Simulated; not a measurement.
System: linear W-Sc chain, one atom moved sideways, not relaxed.

The cell holds 12 atoms: 6 W and 6 Sc. Its edges and angles: a = 7.500 Å, b = 7.500 Å, c = 29.202 Å, α = 90.0°, β = 90.0°, γ = 90.0°. Vacuum lies along a and b. The structure's axis is c.

```xyz
12
Lattice="7.5000 0.0000 0.0000 0.0000 7.5000 0.0000 0.0000 0.0000 29.2016" Properties=species:S:1:pos:R:3
W     3.7500    3.7500    0.0000
Sc    3.7500    3.7500    2.4335
W     3.7500    3.7500    4.8669
Sc    3.7500    3.7500    7.3004
W     3.7500    3.7500    9.7339
Sc    3.7500    3.7500   12.1673
W     4.1500    3.7500   14.6008
Sc    3.7500    3.7500   17.0343
W     3.7500    3.7500   19.4677
Sc    3.7500    3.7500   21.9012
W     3.7500    3.7500   24.3346
Sc    3.7500    3.7500   26.7681
```

Method: DFT PBE, plane waves, PAW; transmission of a junction in a chain. Settings: cutoff 420 eV, 1×1×5 k-mesh, smearing width 0.05 eV, collinear spin, defect one atom moved sideways, not relaxed, starting moments 1.45 0 1.45 0 1.45 0 1.45 0 1.45 0 1.45 0 μB. The run is spin-polarised. Spin-orbit coupling is left out.

In doubt: warnings of the run leave room for a lower electronic state, so energies may not be the lowest and differences between runs may mislead.

**Question.** Predict the transmission against energy.

Each channel passes at most one electron wave, so a value between whole numbers means that at least one channel is partly reflected. The transmission at the Fermi level comes to 0.694 (spin up) and 2.84 (spin down).

Table of transmission by energy, zero at the Fermi level:

| energy (eV) | spin up | spin down |
| --- | --- | --- |
| -2.000 | 0.981 | 1.000 |
| -1.895 | 0.972 | 1.000 |
| -1.790 | 0.947 | 1.000 |
| -1.685 | 0.633 | 1.000 |
| -1.615 | 1.21 | 1.000 |
| -1.510 | 2.84 | 1.000 |
| -1.405 | 2.96 | 1.000 |
| -1.300 | 2.98 | 0.999 |
| -1.195 | 2.98 | 0.999 |
| -1.090 | 2.98 | 1.08 |
| -0.985 | 2.96 | 1.79 |
| -0.915 | 2.95 | 2.12 |
| -0.810 | 2.89 | 2.44 |
| -0.705 | 2.75 | 2.62 |
| -0.600 | 1.02 | 2.14 |
| -0.495 | 0.662 | 2.71 |
| -0.390 | 1.67 | 2.88 |
| -0.355 | 1.72 | 2.90 |
| -0.285 | 1.54 | 2.92 |
| -0.250 | 1.41 | 2.92 |
| -0.215 | 1.26 | 2.92 |
| -0.110 | 0.710 | 2.89 |
| -0.005 | 0.692 | 2.85 |
| 0.100 | 0.911 | 2.75 |
| 0.205 | 0 | 2.47 |
| 0.310 | 0 | 1.64 |
| 0.415 | 0 | 1.73 |
| 0.485 | 0.727 | 1.72 |
| 0.590 | 0.992 | 1.65 |
| 0.695 | 1.47 | 1.41 |
| 0.800 | 1.90 | 0.504 |
| 0.905 | 1.95 | 3.61 |
| 1.010 | 2.01 | 5.30 |
| 1.115 | 2.14 | 5.53 |
| 1.185 | 2.28 | 5.56 |
| 1.220 | 2.38 | 5.59 |
| 1.290 | 2.69 | 5.58 |
| 1.325 | 2.90 | 5.56 |
| 1.395 | 1.52 | 5.51 |
| 1.500 | 0.989 | 5.34 |
| 1.605 | 0.987 | 4.79 |
| 1.710 | 2.72 | 4.01 |
| 1.815 | 2.79 | 4.08 |
| 1.885 | 2.82 | 3.34 |

The run (SCF, transmission and DOS, PBE, spin-polarised, ScW, 12 atoms, k-mesh 1×1×5, cutoff 420 eV) took 2.5 min on 4 threads of Arm Neoverse V1, shared host.

[Logs are printed without paths, hosts, clocks, repeated set-up lines and the standing remarks that a program may print on its own settings, such as how far it seeks lower states.]

[Hosts, paths, dates, database ids (printed as entryN), source tags and the programs' standing remarks are cut or masked in the printed files.]
